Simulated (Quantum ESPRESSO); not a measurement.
# KCuCl2 (invented, CuAu-ordered zincblende type): band edges, effective masses and transport, part 6 of 8

Aim: where do the bands of KCuCl2 (invented, CuAu-ordered zincblende type) have their extrema, how heavy are electrons and holes, and what Seebeck coefficient follows?

Quantum ESPRESSO 7.5; DFT PBEsol, scalar-relativistic, plane waves, GBRV ultrasoft pseudopotentials.

So far, gap on the ground-state mesh (eV): step 2 (a first look on a coarse mesh) 1.15; step 3 (relaxing the structure) 1.33. The relaxed cell has a = 4.175, c = 6.209 Å (conventional setting).

## (7) Search between mesh points

An extremum need not lie on a mesh point. Small steps around each candidate give slope and curvature, and a Newton step moves towards the true extremum.

bands.in

```
&control
  verbosity = 'high'
   calculation = 'bands'
   prefix = 'x'
   outdir = './tmp'
   pseudo_dir = './pseudo'
/
&system
  nbnd = 31
   ibrav = 0
   nat = 4
   ntyp = 3
   ecutwfc = 45.0
   ecutrho = 270.0
   occupations = 'fixed'
/
&electrons
  diago_full_acc = .true.
  diago_thr_init = 1.0d-9
   conv_thr = 1.0d-12
   mixing_beta = 0.7
   electron_maxstep = 100
/
ATOMIC_SPECIES
 K      39.0983  K.upf
 Cu     63.5460  Cu.upf
 Cl     35.4500  Cl.upf
CELL_PARAMETERS angstrom
     4.175127744    0.000000000    0.000000000
     0.000000000    4.175127744    0.000000000
     0.000000000    0.000000000    6.209476945
ATOMIC_POSITIONS crystal
 K      0.000000000   0.000000000   0.000000000
 Cu     0.500000000   0.500000000   0.500000000
 Cl     0.000000000   0.500000000   0.331610212
 Cl     0.500000000   0.000000000   0.668389788
K_POINTS crystal
 38
   0.071428571  0.142857143  0.000000000 1
   0.105047568  0.142857143  0.000000000 1
   0.071428571  0.176476140  0.000000000 1
   0.071428571  0.142857143  0.050000000 1
   0.095200792  0.166629364  0.000000000 1
   0.095200792  0.119084922  0.000000000 1
   0.095200792  0.142857143  0.035355339 1
   0.095200792  0.142857143 -0.035355339 1
      [... 30 more points cut here ...]
```

The run is started by

```console
OMP_NUM_THREADS=1 mpirun -n 4 pw.x -nk 4 -in bands.in > bands.out
```

What it wrote:

```text
[banner, memory and clock lines left out]
Program PWSCF v.7.5

     Atomic positions and unit cell read from directory:
     ./tmp/x.save/

     Message from routine setup:
     using ibrav=0 with symmetry is DISCOURAGED, use correct ibrav instead

     G-vector sticks info

     bravais-lattice index     =            0
     lattice parameter (alat)  =       7.8898  a.u.
     unit-cell volume          =     730.4511 (a.u.)^3
     number of atoms/cell      =            4
     number of atomic types    =            3
     number of electrons       =        42.00
     number of Kohn-Sham states=           31
     kinetic-energy cutoff     =      45.0000  Ry
     charge density cutoff     =     270.0000  Ry
     Exchange-correlation= SLA  PW   PSX  PSC
                           (   1   4  10   8   0   0   0)

     celldm(1)=   7.889848  celldm(2)=   0.000000  celldm(3)=   0.000000
     celldm(4)=   0.000000  celldm(5)=   0.000000  celldm(6)=   0.000000

     crystal axes: (cart. coord. in units of alat)
               a(1) = (   1.000000   0.000000   0.000000 )
               a(2) = (   0.000000   1.000000   0.000000 )
               a(3) = (   0.000000   0.000000   1.487254 )

     reciprocal axes: (cart. coord. in units 2 pi/alat)
               b(1) = (  1.000000  0.000000  0.000000 )
               b(2) = (  0.000000  1.000000  0.000000 )
               b(3) = (  0.000000  0.000000  0.672380 )

     PseudoPot. # 1 for K  read from file:
     ./pseudo/K.upf
     Pseudo is Ultrasoft + core correction, Zval =  9.0
     Using radial grid of  841 points,  6 beta functions with:
                l(1) =   0
                l(2) =   0
                l(3) =   1
                l(4) =   1
                l(5) =   2
                l(6) =   2
     Q(r) pseudized with  6 coefficients,  rinner =    1.500   1.500   1.500
                                                       1.500   1.500

     PseudoPot. # 2 for Cu read from file:
     ./pseudo/Cu.upf
     Pseudo is Ultrasoft + core correction, Zval = 19.0
     Using radial grid of  867 points,  6 beta functions with:
                l(1) =   0
                l(2) =   0
                l(3) =   1
                l(4) =   1
                l(5) =   2
                l(6) =   2
     Q(r) pseudized with  8 coefficients,  rinner =    1.150   1.150   1.150
                                                       1.150   1.150

     PseudoPot. # 3 for Cl read from file:
     ./pseudo/Cl.upf
     Pseudo is Ultrasoft + core correction, Zval =  7.0
     Using radial grid of  909 points,  6 beta functions with:
                l(1) =   0
                l(2) =   0
                l(3) =   1
                l(4) =   1
                l(5) =   2
                l(6) =   2
     Q(r) pseudized with  8 coefficients,  rinner =    1.300   1.300   1.300
                                                       1.300   1.300

     atomic species   valence    mass     pseudopotential
     K                 9.00    39.09830     K ( 1.00)
     Cu               19.00    63.54600     Cu( 1.00)
     Cl                7.00    35.45000     Cl( 1.00)

      8 Sym. Ops. (no inversion) found

   Cartesian axes

     site n.     atom                  positions (alat units)
         1        K      tau(   1) = (   0.0000000   0.0000000   0.0000000  )
         2        Cu     tau(   2) = (   0.5000000   0.5000000   0.7436272  )
         3        Cl     tau(   3) = (   0.0000000   0.5000000   0.4931887  )
         4        Cl     tau(   4) = (   0.5000000   0.0000000   0.9940656  )

   Crystallographic axes

     site n.     atom                  positions (cryst. coord.)
         1        K      tau(   1) = (  0.0000000  0.0000000  0.0000000  )
         2        Cu     tau(   2) = (  0.5000000  0.5000000  0.5000000  )
         3        Cl     tau(   3) = (  0.0000000  0.5000000  0.3316102  )
         4        Cl     tau(   4) = (  0.5000000  0.0000000  0.6683898  )

     number of k points=    38
                       cart. coord. in units 2pi/alat
        k(    1) = (   0.0714286   0.1428571   0.0000000), wk =   0.0526316
        k(    2) = (   0.1050476   0.1428571   0.0000000), wk =   0.0526316
        k(    3) = (   0.0714286   0.1764761   0.0000000), wk =   0.0526316
        k(    4) = (   0.0714286   0.1428571   0.0336190), wk =   0.0526316
        k(    5) = (   0.0952008   0.1666294   0.0000000), wk =   0.0526316
        k(    6) = (   0.0952008   0.1190849   0.0000000), wk =   0.0526316
        [...]

                       cryst. coord.
        k(    1) = (   0.0714286   0.1428571   0.0000000), wk =   0.0526316
        k(    2) = (   0.1050476   0.1428571   0.0000000), wk =   0.0526316
        k(    3) = (   0.0714286   0.1764761   0.0000000), wk =   0.0526316
        k(    4) = (   0.0714286   0.1428571   0.0500000), wk =   0.0526316
        k(    5) = (   0.0952008   0.1666294   0.0000000), wk =   0.0526316
        k(    6) = (   0.0952008   0.1190849   0.0000000), wk =   0.0526316
        [...]

     Dense  grid:    54741 G-vectors     FFT dimensions: (  45,  45,  64)

     Smooth grid:    29775 G-vectors     FFT dimensions: (  36,  36,  54)

     Dynamical RAM for                 wfc:       1.76 MB

     Dynamical RAM for     wfc (w. buffer):       1.76 MB

     Dynamical RAM for           str. fact:       2.51 MB

     Dynamical RAM for           local pot:       0.00 MB

     Dynamical RAM for          nlocal pot:       4.09 MB

     Dynamical RAM for                qrad:       3.96 MB

     Dynamical RAM for          rho,v,vnew:       5.47 MB

     Dynamical RAM for           G-vectors:       3.36 MB

     Dynamical RAM for          h,s,v(r/c):       0.18 MB

     Dynamical RAM for          <psi|beta>:       0.03 MB

     Dynamical RAM for                 psi:       3.52 MB

     Dynamical RAM for                hpsi:       3.52 MB

     Dynamical RAM for                spsi:       3.52 MB

     Dynamical RAM for      wfcinit/wfcrot:       3.55 MB

     Dynamical RAM for           addusdens:      39.88 MB

     The potential is recalculated from file :
     ./tmp/x.save/charge-density

     negative rho (up, down):  2.892E-02 0.000E+00
     Starting wfcs are   29 randomized atomic wfcs +    2 random wfcs

     Band Structure Calculation
     Davidson diagonalization with overlap

     Computing kpt #:     1  of    10 on this pool

     Computing kpt #:     2  of    10 on this pool

     Computing kpt #:     3  of    10 on this pool

     Computing kpt #:     4  of    10 on this pool

     Computing kpt #:     5  of    10 on this pool

     Computing kpt #:     6  of    10 on this pool

     Computing kpt #:     7  of    10 on this pool

     Computing kpt #:     8  of    10 on this pool

     Computing kpt #:     9  of    10 on this pool

     Computing kpt #:    10  of    10 on this pool

     ethr =  1.00E-09,  avg # of iterations = 74.8

     End of band structure calculation

          k = 0.0714 0.1429 0.0000 (  3739 PWs)   bands (ev):

  -106.0167 -63.6669 -63.5843 -63.5842 -25.6515 -11.3038 -11.0407  -9.2453
    -9.2332  -8.9767  -0.5054  -0.1393  -0.0149   0.5053   0.9847   1.1854
     3.3172   3.4212   3.9276   4.0969   4.3392   6.1397   7.9451   9.5677
     9.7114  11.3497  11.5952  11.9787  11.9998  12.7244  12.8302

          k = 0.1050 0.1429 0.0000 (  3738 PWs)   bands (ev):

  -106.0167 -63.6669 -63.5843 -63.5843 -25.6511 -11.2961 -11.0406  -9.2470
    -9.2340  -8.9804  -0.5415  -0.1505   0.0046   0.5095   0.9311   1.2147
     3.3247   3.4178   3.9084   4.0434   4.3403   6.2473   8.0308   9.5674
     9.7872  11.2723  11.4622  11.9204  12.0184  12.7638  12.9061

          k = 0.0714 0.1765 0.0000 (  3724 PWs)   bands (ev):

  -106.0167 -63.6669 -63.5843 -63.5842 -25.6508 -11.2906 -11.0412  -9.2487
    -9.2322  -8.9845  -0.5845  -0.1323   0.0127   0.4999   0.9520   1.1886
     3.3395   3.4091   3.8533   4.0834   4.3293   6.3050   8.0693   9.5489
     9.8306  11.3116  11.4944  11.9178  12.0048  12.6645  12.8046

          k = 0.0714 0.1429 0.0336 (  3727 PWs)   bands (ev):

  -106.0167 -63.6669 -63.5843 -63.5842 -25.6515 -11.3086 -11.0351  -9.2453
    -9.2331  -8.9775  -0.5048  -0.1404  -0.0141   0.4992   0.9878   1.1854
     3.3173   3.4208   3.9273   4.0977   4.3386   6.1564   7.9514   9.5487
     9.7185  11.3363  11.6030  11.9461  12.0266  12.6915  12.8644

     [... levels at further points cut ...]
          k = 0.1429 0.1191-0.3124 (  3724 PWs)   bands (ev):

  -106.0167 -63.6669 -63.5843 -63.5842 -25.6508 -11.4132 -10.8908  -9.2491
    -9.2280  -9.0142  -0.5333  -0.2126   0.0784   0.2717   1.0345   1.2132
     3.3335   3.4044   3.8772   4.0633   4.3388   7.3587   7.6524   9.4706
     9.8801  10.9482  11.1394  11.6347  11.9078  12.1820  13.0255

     XML data file, pseudopotentials, collected wavefunctions
```

The job ended after 27 s (4 MPI ranks of Arm Neoverse V2, shared host; peak memory 0.1 GiB; 1.8 min of CPU time).

## (8) Search between mesh points

bands.in: that of step 7 with these lines changed.

```diff
@@ -38,10 +38,10 @@
  38
-   0.071428571  0.142857143  0.000000000 1
-   0.105047568  0.142857143  0.000000000 1
-   0.071428571  0.176476140  0.000000000 1
-   0.071428571  0.142857143  0.050000000 1
-   0.095200792  0.166629364  0.000000000 1
-   0.095200792  0.119084922  0.000000000 1
-   0.095200792  0.142857143  0.035355339 1
-   0.095200792  0.142857143 -0.035355339 1
+   0.101460825  0.102346688  0.000000000 1
+   0.112667157  0.102346688  0.000000000 1
+   0.101460825  0.113553020  0.000000000 1
+   0.101460825  0.102346688  0.016666667 1
+   0.109384898  0.110270762  0.000000000 1
+   0.109384898  0.094422615  0.000000000 1
+   0.109384898  0.102346688  0.011785113 1
+   0.109384898  0.102346688 -0.011785113 1
       [... 30 more points cut here ...]
```

What it wrote:

```text
[banner, memory and clock lines left out]
Program PWSCF v.7.5

     Atomic positions and unit cell read from directory:
     ./tmp/x.save/

     Message from routine setup:
     using ibrav=0 with symmetry is DISCOURAGED, use correct ibrav instead

     G-vector sticks info

     bravais-lattice index     =            0
     lattice parameter (alat)  =       7.8898  a.u.
     unit-cell volume          =     730.4511 (a.u.)^3
     number of atoms/cell      =            4
     number of atomic types    =            3
     number of electrons       =        42.00
[...]
9.6887  11.3296  11.5867  11.9774  12.0110  12.7714  12.8792

          k = 0.1015 0.1023 0.0112 (  3740 PWs)   bands (ev):

[...]
9.6618  11.3470  11.6278  11.9883  12.0191  12.7632  12.8736

     [... levels at further points cut ...]
          k = 0.1250 0.1171-0.3283 (  3728 PWs)   bands (ev):

[...]
-9.2286  -9.0124  -0.4944  -0.2103   0.0727   0.2600   1.0496   1.2055
     3.3247   3.4065   3.9064   4.0815   4.3395   7.3990   7.5161   9.4308
     9.8659  10.9417  11.1718  11.6576  11.8724  12.1477  13.0484

     XML data file, pseudopotentials, collected wavefunctions
```

Elapsed: 27 s, on 4 MPI ranks; peak memory 0.1 GiB; 1.8 min of CPU time.

[end of part 6 of 8]

[Launcher and loader lines and one remark on files are left out of these logs.]

[Logs are printed without paths, hosts, clocks, repeated set-up lines and the standing remarks that a program may print on its own settings, such as how far it seeks lower states.]

[Hosts, paths, dates, database ids (printed as entryN), source tags and the programs' standing remarks are cut or masked in the printed files.]
